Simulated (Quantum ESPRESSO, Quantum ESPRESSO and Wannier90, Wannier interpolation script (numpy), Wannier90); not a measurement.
# 1T MoI2 monolayer: intrinsic Hall effects

Wanted: a Wannier model of 1T MoI2 monolayer with spin–orbit coupling, checked against the run, and its Hall response.

Program: Quantum ESPRESSO and Wannier90. Level of theory: PBE, plane waves, spinors with spin–orbit coupling; Wannier interpolation. Results are calculated unless marked as measured.

## (1) Starting point

The cell holds 3 atoms: 1 Mo and 2 I. Its edges and angles: a = 4.020 Å, b = 4.020 Å, c = 16.380 Å, α = 90.0°, β = 90.0°, γ = 120.0°. own sheet built from covalent radii, 13 A of vacuum; start for a relaxation. Vacuum lies along c.

 

## (2) Coarse relaxation

The built sheet is only a guess, so atoms and in-plane cell are relaxed first, cheaply: no spin–orbit coupling and a coarse mesh. The height of the cell is held.

Contents of relax.in:

```
&control
  calculation = 'vc-relax', prefix = 'w', outdir = './tmp', pseudo_dir = './pseudo', forc_conv_thr = 2e-03, etot_conv_thr = 1e-5, nstep = 45
/
&system
  ibrav = 0, nat = 3, ntyp = 2
  ecutwfc = 72
  occupations = 'smearing', smearing = 'fd', degauss = 0.003675
  nspin = 2
  starting_magnetization(1) = 0.214
/
&electrons
  conv_thr = 1e-09, mixing_beta = 0.4, electron_maxstep = 100
/
&ions
/
&cell
  cell_dofree = '2Dxy', press_conv_thr = 2.0
/
CELL_PARAMETERS angstrom
 4.0199600000 0.0000000000 0.0000000000
 -2.0099800000 3.4813870000 0.0000000000
 0.0000000000 0.0000000000 16.3800000000
ATOMIC_SPECIES
 Mo 1.0 Mo.upf
 I 1.0 I.upf
ATOMIC_POSITIONS crystal
 Mo 0.0000000000 0.0000000000 0.5000000000
 I 0.3333333300 0.6666666700 0.6032133400
 I 0.6666666700 0.3333333300 0.3967866600
K_POINTS automatic
 5 5 1 0 0 0
```

Command:

```bash
> OMP_NUM_THREADS=1 mpirun -n 4 pw.x -nk 4 -in relax.in > relax.out
```

The log of the run:

```text
[excerpt: banner, timings and solver notes left out]
Program PWSCF v.7.5 starts
     bravais-lattice index     =            0
     lattice parameter (alat)  =       7.5966  a.u.
     unit-cell volume          =    1546.9794 (a.u.)^3
     number of atoms/cell      =            3
     number of atomic types    =            2
     number of electrons       =        28.00
     number of Kohn-Sham states=           18
[...]
Called by *egterg:
     Called by h_psi:
                                        0.00s GPU  (    1595 calls)
     General routines
     Parallel routines
=------------------------------------------------------------------------------=
   JOB DONE.
=------------------------------------------------------------------------------=
=------------------------------------------------------------------------------=
   JOB DONE.
=------------------------------------------------------------------------------=
[key lines of the parts left out:]
!    total energy              =    -192.25726546 Ry
total magnetization       =     2.00 Bohr mag/cell
the Fermi energy is     1.4017 ev
convergence has been achieved in  14 iterations
```

Wall time 4.9 min (4 MPI ranks of Arm Neoverse V1, shared host).

Over 12 geometries the lattice constant goes from 4.020 to 4.017 Å and the thickness between the outer atoms from 3.38 to 3.21 Å; the total force ends at 0.0086 eV/Å.

## (3) Relaxation

A finer mesh and a tighter force limit finish the relaxation; a new start also renews the basis for the changed cell.

Contents of relax.in:

```
&control
  calculation = 'vc-relax', prefix = 'w', outdir = './tmp', pseudo_dir = './pseudo', forc_conv_thr = 4e-04, etot_conv_thr = 1e-5, nstep = 45
/
&system
  ibrav = 0, nat = 3, ntyp = 2
  ecutwfc = 72
  occupations = 'smearing', smearing = 'fd', degauss = 0.003675
  nspin = 2
  starting_magnetization(1) = 0.214
/
&electrons
  conv_thr = 1e-09, mixing_beta = 0.4, electron_maxstep = 100
/
&ions
/
&cell
  cell_dofree = '2Dxy', press_conv_thr = 0.5
/
CELL_PARAMETERS angstrom
 4.0168086991 0.0000000000 0.0000000000
 -2.0084043495 3.4786583755 0.0000000000
 0.0000000000 0.0000000000 16.3800000000
ATOMIC_SPECIES
 Mo 1.0 Mo.upf
 I 1.0 I.upf
ATOMIC_POSITIONS crystal
 Mo 0.0000000000 -0.0000000000 0.5000000000
 I 0.3333333333 0.6666666667 0.5979877491
 I 0.6666666667 0.3333333333 0.4020122509
K_POINTS automatic
 7 7 1 0 0 0
```

The log of the run:

```text
[excerpt: banner, timings and solver notes left out]
[banner, memory and clock lines left out]
     bravais-lattice index     =            0
     lattice parameter (alat)  =       7.5907  a.u.
     unit-cell volume          =    1544.5552 (a.u.)^3
     number of atoms/cell      =            3
     number of atomic types    =            2
     number of electrons       =        28.00
[...]
-0.00000223   0.00000000   0.00000000           -0.33        0.00        0.00
   0.00000000  -0.00000223   0.00000000            0.00       -0.33        0.00
  -0.00000000  -0.00000000  -0.00000176           -0.00       -0.00       -0.26
     XML data file, charge density, pseudopotentials, collected wavefunctions
                                        0.00s GPU  (     991 calls)
                                        0.00s GPU  (     991 calls)
[key lines of the parts left out:]
!    total energy              =    -192.25802396 Ry
total magnetization       =     2.00 Bohr mag/cell
the Fermi energy is     1.3984 ev
convergence has been achieved in  15 iterations
```

Elapsed: 2.8 min, on 4 MPI ranks; 11 min of CPU time.

Over 5 geometries the lattice constant goes from 4.017 to 4.016 Å and the thickness between the outer atoms from 3.21 to 3.22 Å; the total force ends at 0.0094 eV/Å.

## (4) Self-consistent run

Anomalous and spin Hall currents need spin–orbit coupling here, so the states are spinors from the start. The run fixes the density and the energy scale for the windows of the Wannier step. With the coupling on, the direction of the moments lowers the symmetry and decides which components may be finite.

Starting order: parallel moments, majority spin along (0.00, 0.00, 1.00).

Contents of scf.in:

```
&control
  calculation = 'scf', prefix = 'w', outdir = './tmp', pseudo_dir = './pseudo'
/
&system
  ibrav = 0, nat = 3, ntyp = 2
  ecutwfc = 68
  occupations = 'smearing', smearing = 'fd', degauss = 0.003675
  nbnd = 39
  noncolin = .true., lspinorb = .true.
  starting_magnetization(1) = 0.214, angle1(1) = 0.0000, angle2(1) = 0.0000
/
&electrons
  conv_thr = 1e-09, mixing_beta = 0.4, mixing_mode = 'plain', electron_maxstep = 100
/
CELL_PARAMETERS angstrom
 4.01559242 0.00000000 0.00000000
 -2.00779621 3.47760505 0.00000000
 0.00000000 0.00000000 16.38000000
ATOMIC_SPECIES
 Mo 1.0 Mo.upf
 I 1.0 I.upf
ATOMIC_POSITIONS crystal
 Mo 0.00000000 0.00000000 0.50000000
 I 0.33333333 0.66666667 0.59815551
 I 0.66666667 0.33333333 0.40184449
K_POINTS automatic
 6 6 1 0 0 0
```

Command:

```bash
> OMP_NUM_THREADS=1 mpirun -n 4 pw.x -nk 4 -in scf.in > scf.out
```

The log of the run:

```text
[excerpt: banner, timings and solver notes left out]
[banner, memory and clock lines left out]
     bravais-lattice index     =            0
     lattice parameter (alat)  =       7.5884  a.u.
     unit-cell volume          =    1543.6199 (a.u.)^3
     number of atoms/cell      =            3
     number of atomic types    =            2
     number of electrons       =        28.00
     number of Kohn-Sham states=           39
     kinetic-energy cutoff     =      68.0000  Ry
     charge density cutoff     =     272.0000  Ry
     scf convergence threshold =      1.0E-09
     mixing beta               =       0.4000
     number of iterations used =            8  plain     mixing
     Exchange-correlation= PBE
                           (   1   4   3   4   0   0   0)
     Noncollinear calculation with spin-orbit
     celldm(1)=   7.588370  celldm(2)=   0.000000  celldm(3)=   0.000000
     celldm(4)=   0.000000  celldm(5)=   0.000000  celldm(6)=   0.000000
     crystal axes: (cart. coord. in units of alat)
               a(1) = (   1.000000   0.000000   0.000000 )
               a(2) = (  -0.500000   0.866025   0.000000 )
               a(3) = (   0.000000   0.000000   4.079099 )
     reciprocal axes: (cart. coord. in units 2 pi/alat)
               b(1) = (  1.000000  0.577350 -0.000000 )
               b(2) = (  0.000000  1.154701  0.000000 )
               b(3) = (  0.000000 -0.000000  0.245152 )
     PseudoPot. # 1 for Mo read from file:
     ./pseudo/Mo.upf
     Pseudo is Norm-conserving + core correction, Zval = 14.0
     Generated using ONCVPSP code by D. R. Hamann
     PseudoPot. # 2 for I  read from file:
     ./pseudo/I.upf
     Pseudo is Norm-conserving + core correction, Zval =  7.0
     Generated using ONCVPSP code by D. R. Hamann
     atomic species   valence    mass     pseudopotential
     Mo               14.00     1.00000     Mo( 1.00)
     I                 7.00     1.00000     I ( 1.00)
     12 Sym. Ops., with inversion, found
   Cartesian axes
     site n.     atom                  positions (alat units)
         1        Mo     tau(   1) = (   0.0000000   0.0000000   2.0395496  )
         2        I      tau(   2) = (  -0.0000000   0.5773503   2.4399357  )
         3        I      tau(   3) = (   0.5000000   0.2886751   1.6391636  )
     number of k points=     7  Fermi-Dirac smearing, width (Ry)=  0.0037
                       cart. coord. in units 2pi/alat
        k(    1) = (   0.0000000   0.0000000   0.0000000), wk =   0.0277778
[... cut ...]
    -0.1729   0.3079   0.6335   0.9904   1.5359   1.8203   2.0079   2.5102
     2.6141   3.0616   4.4094   4.5104   4.9902   5.0745   5.5248
          k = 0.0000 0.3849 0.0000 ( 14615 PWs)   bands (ev):
   -60.2623 -59.1297 -35.9022 -35.4158 -33.7297 -33.0490 -32.7988 -32.4052
   -12.9524 -12.9230 -12.6727 -12.6566  -4.6791  -4.4720  -4.2246  -4.1055
    -3.4740  -3.3680  -3.0081  -2.8369  -2.4052  -2.3500  -1.8773  -1.8250
    -0.4037   0.5207   0.6477   0.8392   2.0187   2.2397   2.4386   2.5838
     3.0341   3.1069   4.4863   4.7735   5.3423   5.5754   5.7545
          k = 0.0000-0.5774 0.0000 ( 14636 PWs)   bands (ev):
   -60.2619 -59.1293 -35.9054 -35.4166 -33.7354 -33.0513 -32.7981 -32.4112
   -12.7148 -12.6894 -12.6293 -12.6146  -5.2268  -5.0254  -4.2681  -4.2026
    -3.3554  -3.2736  -2.8522  -2.7820  -2.7441  -2.7054  -2.0659  -2.0296
    -0.5021   0.4819   0.5224   0.7457   2.1082   2.3284   2.7199   3.0315
     3.2881   3.6639   4.2474   4.6392   4.7125   4.8525   6.0427
          k = 0.1667 0.2887 0.0000 ( 14612 PWs)   bands (ev):
   -60.2625 -59.1299 -35.9005 -35.4154 -33.7269 -33.0479 -32.7992 -32.4023
   -13.0618 -13.0292 -12.6963 -12.6811  -4.3563  -4.2738  -4.0778  -4.0320
    -3.4310  -3.3214  -3.0316  -2.8713  -2.5607  -2.4032  -1.7939  -1.7597
    -0.0125   0.3844   0.8011   1.2873   1.5179   2.0397   2.2531   2.4185
     2.5570   2.9694   5.1939   5.2683   5.4501   5.5908   5.8562
          k = 0.1667 0.4811 0.0000 ( 14642 PWs)   bands (ev):
   -60.2619 -59.1293 -35.9054 -35.4166 -33.7355 -33.0512 -32.7981 -32.4114
   -12.7231 -12.7007 -12.6256 -12.6076  -4.8853  -4.7017  -4.2886  -4.1842
    -3.4533  -3.3625  -3.0609  -2.9662  -2.9335  -2.8727  -2.3810  -2.3109
    -0.0066   0.5238   0.6738   1.1493   1.9695   2.1848   2.2265   2.7705
     2.8973   3.4895   4.8911   5.2142   5.6900   5.9213   6.2318
          k = 0.3333 0.5774 0.0000 ( 14634 PWs)   bands (ev):
   -60.2617 -59.1291 -35.9070 -35.4169 -33.7383 -33.0521 -32.7977 -32.4145
   -12.6078 -12.5972 -12.5890 -12.5783  -4.5454  -4.4597  -4.3927  -4.3373
    -3.9875  -3.8253  -3.1712  -3.1597  -2.9308  -2.7588  -2.7519  -2.6323
     0.1733   0.5690   0.7090   1.6285   1.9596   2.1019   2.3841   2.4260
     2.9539   2.9809   5.2557   5.6575   6.3335   6.3878   6.6121
     the Fermi energy is     1.4120 ev
!    total energy              =    -192.28138109 Ry
     estimated scf accuracy    <          7.7E-10 Ry
     smearing contrib. (-TS)   =      -0.00066697 Ry
     internal energy E=F+TS    =    -192.28071412 Ry
     The total energy is F=E-TS. E is the sum of the following terms:
     one-electron contribution =    -601.48396418 Ry
     hartree contribution      =     302.77301270 Ry
     xc contribution           =     -36.59579796 Ry
     ewald contribution        =     143.02603531 Ry
     total magnetization       =    -0.00    -0.00     1.99 Bohr mag/cell
     absolute magnetization    =     2.07 Bohr mag/cell
     convergence has been achieved in  11 iterations
     XML data file, charge density, pseudopotentials, collected wavefunctions
                                        0.00s GPU  (     145 calls)
                                        0.00s GPU  (     145 calls)
```

Run time: 64 s. Hardware: 4 MPI ranks.

Numbers from this step:

```
Fermi energy           : 1.412 eV
magnetization          : 0, 0, 1.99 μB
absolute magnetization : 2.07 μB
```

Spin moment in the sphere by atom:

```tsv
atom	x (μB)	y (μB)	z (μB)	size
Mo1	0.00	0.00	1.61	1.61
I2	0.00	0.00	0.01	0.01
I3	0.00	0.00	0.01	0.01
```

The run ends ferromagnetic, in the typed pattern.

## (5) States along a path

A path that lies mostly off the mesh serves as the test of the interpolation.

Contents of bands.in:

```
&control
  calculation = 'bands', prefix = 'w', outdir = './tmp', pseudo_dir = './pseudo', verbosity = 'low'
/
&system
  ibrav = 0, nat = 3, ntyp = 2
  ecutwfc = 68
  occupations = 'smearing', smearing = 'fd', degauss = 0.003675
  nbnd = 39
  noncolin = .true., lspinorb = .true.
  starting_magnetization(1) = 0.214, angle1(1) = 0.0000, angle2(1) = 0.0000
/
&electrons
  conv_thr = 1e-09, mixing_beta = 0.4, mixing_mode = 'plain', electron_maxstep = 100, diago_full_acc = .true.
/
CELL_PARAMETERS angstrom
 4.01559242 0.00000000 0.00000000
 -2.00779621 3.47760505 0.00000000
 0.00000000 0.00000000 16.38000000
ATOMIC_SPECIES
 Mo 1.0 Mo.upf
 I 1.0 I.upf
ATOMIC_POSITIONS crystal
 Mo 0.00000000 0.00000000 0.50000000
 I 0.33333333 0.66666667 0.59815551
 I 0.66666667 0.33333333 0.40184449
K_POINTS crystal_b
4
 0.00000000 0.00000000 0.00000000 10
 0.50000000 -0.00000000 0.00000000 10
 0.33333333 0.33333333 0.00000000 10
 0.00000000 0.00000000 0.00000000 10
```

Command:

```bash
> OMP_NUM_THREADS=1 mpirun -n 4 pw.x -nk 4 -in bands.in > bands.out
```

The log of the run:

```text
[excerpt: banner, timings and solver notes left out]
[banner, memory and clock lines left out]
     bravais-lattice index     =            0
     lattice parameter (alat)  =       7.5884  a.u.
     unit-cell volume          =    1543.6199 (a.u.)^3
     number of atoms/cell      =            3
     number of atomic types    =            2
     number of electrons       =        28.00
     number of Kohn-Sham states=           39
     kinetic-energy cutoff     =      68.0000  Ry
     charge density cutoff     =     272.0000  Ry
     Exchange-correlation= PBE
[...]
3.0085   3.2766   3.8589   3.9901   4.6729   4.7510   4.7878
          k = 0.0000 0.0000 0.0000 ( 14577 PWs)   bands (ev):
   -60.2633 -59.1307 -35.8924 -35.4133 -33.7125 -33.0423 -32.8009 -32.3870
   -13.5394 -13.4924 -12.8147 -12.8058  -4.8028  -4.5529  -3.3822  -3.1009
    -3.0554  -2.6581  -2.3976  -2.3838  -1.2331  -1.2223  -0.7373  -0.7153
    -0.2029  -0.1972   0.2593   1.0251   1.0333   1.4351   2.4652   2.8182
     3.0976   3.3820   3.7568   3.8962   4.5114   4.6704   4.6779
     XML data file, pseudopotentials, collected wavefunctions
                                        0.00s GPU  (     636 calls)
                                        0.00s GPU  (     636 calls)
```

The job ended after 3.1 min (4 MPI ranks).

## (6) States on the Wannier mesh

This interface needs every point of a uniform mesh, without symmetry, and many empty states for the outer window.

Contents of nscf.in:

```
&control
  calculation = 'nscf', prefix = 'w', outdir = './tmp', pseudo_dir = './pseudo', verbosity = 'low'
/
&system
  ibrav = 0, nat = 3, ntyp = 2
  ecutwfc = 68
  occupations = 'smearing', smearing = 'fd', degauss = 0.003675
  nbnd = 102
  noncolin = .true., lspinorb = .true.
  starting_magnetization(1) = 0.214, angle1(1) = 0.0000, angle2(1) = 0.0000
  nosym = .true., noinv = .true.
/
&electrons
  conv_thr = 1e-09, mixing_beta = 0.4, mixing_mode = 'plain', electron_maxstep = 100, diago_full_acc = .true.
/
CELL_PARAMETERS angstrom
 4.01559242 0.00000000 0.00000000
 -2.00779621 3.47760505 0.00000000
 0.00000000 0.00000000 16.38000000
ATOMIC_SPECIES
 Mo 1.0 Mo.upf
 I 1.0 I.upf
ATOMIC_POSITIONS crystal
 Mo 0.00000000 0.00000000 0.50000000
 I 0.33333333 0.66666667 0.59815551
 I 0.66666667 0.33333333 0.40184449
K_POINTS crystal
16
 0.0000000000 0.0000000000 0.0000000000 0.06250000
 0.0000000000 0.2500000000 0.0000000000 0.06250000
 0.0000000000 0.5000000000 0.0000000000 0.06250000
 ... (the rest of the uniform mesh)
```

Command:

```bash
> OMP_NUM_THREADS=1 mpirun -n 4 pw.x -nk 4 -in nscf.in > nscf.out
```

The log of the run:

```text
[excerpt: banner, timings and solver notes left out]
[banner, memory and clock lines left out]
     bravais-lattice index     =            0
     lattice parameter (alat)  =       7.5884  a.u.
     unit-cell volume          =    1543.6199 (a.u.)^3
     number of atoms/cell      =            3
     number of atomic types    =            2
     number of electrons       =        28.00
     number of Kohn-Sham states=          102
     kinetic-energy cutoff     =      68.0000  Ry
     charge density cutoff     =     272.0000  Ry
[...]
11.1454  11.2237  11.2328  11.2789  11.6067  11.6889  11.9924  12.1270
    13.3447  13.4284  13.7173  13.8068  13.8505  13.8970  14.0674  14.2107
    14.4321  14.5659  14.7433  14.8670  15.0407  15.1527  15.2270  15.3841
    15.7498  15.8491  15.8958  15.9347  16.1590  16.2897  16.9544  16.9739
    17.1001  17.1119  17.2931  17.3905  18.5569  18.6753
     the Fermi energy is     1.5089 ev
     (compare with:     1.4120 eV, computed in scf)
     XML data file, pseudopotentials, collected wavefunctions
                                        0.00s GPU  (     275 calls)
                                        0.00s GPU  (     275 calls)
```

The job ended after 5.9 min (4 MPI ranks; 24 min of CPU time).

## (7) Overlaps, projections and spin matrices

Overlaps between neighbouring points give spreads and the position operator; the spin matrices serve the spin current.

Contents of pw2wan.in:

```
&inputpp
  outdir = './tmp', prefix = 'w', seedname = 'w'
  write_mmn = .true., write_amn = .true., write_spn = .true., spn_formatted = .true.
/
```

Command:

```bash
> OMP_NUM_THREADS=1 mpirun -n 4 pw2wannier90.x -in pw2wan.in > pw2wannier90.out
```

The log of the run:

```text
[excerpt: banner, timings and solver notes left out]
[banner, memory and clock lines left out]
     Reading nscf_save data
     ./tmp/w.save/
     IMPORTANT: XC functional enforced from input :
     Exchange-correlation= PBE
                           (   1   4   3   4   0   0   0)
     Any further DFT definition will be discarded
     Please, verify this is what you really want
     Reading collected, re-writing distributed wavefunctions
      Spin CASE ( non-collinear )
  Wannier mode is: standalone
  -----------------
  *** Reading nnkp
  -----------------
[...]
0.000000    0.000000    2.039550  2  1  1    1.000000
[... cut ...]
  *** Compute  A projections
  Number of local k points =       16
  AMN calculated
  ---------------
  *** Compute  M
  ---------------
  Number of local k points =       16
  MMN calculated
  ------------------
  *** Compute  Spin
  ------------------
  Number of local k points =       16
  SPIN calculated
  *** Orbital terms are not computed
  *** SHC terms are not computed
  ----------------
  *** Write bands
  ----------------
  *** Plot info is not printed
  *** Parity info is not printed
  ------------
  *** Stop pp
  ------------
     Internal routines:
     Internal routines:
```

Elapsed: 42 s, on 4 MPI ranks.

[end of part 1 of 3]

[Logs and program files are shortened in this print: banners, set-up blocks, solver, clock and traceback lines can be left out without a mark of their own.]

[Logs are printed without paths, hosts, clocks, repeated set-up lines and the standing remarks that a program may print on its own settings, such as how far it seeks lower states.]

[Hosts, paths, dates, database ids (printed as entryN), source tags and the programs' standing remarks are cut or masked in the printed files.]

[Where a cell is said to come from a database of computed structures, the database is the Materials Project.]

[Lattice constants of own cells that a recipe calls measured were typed without a cited source.]
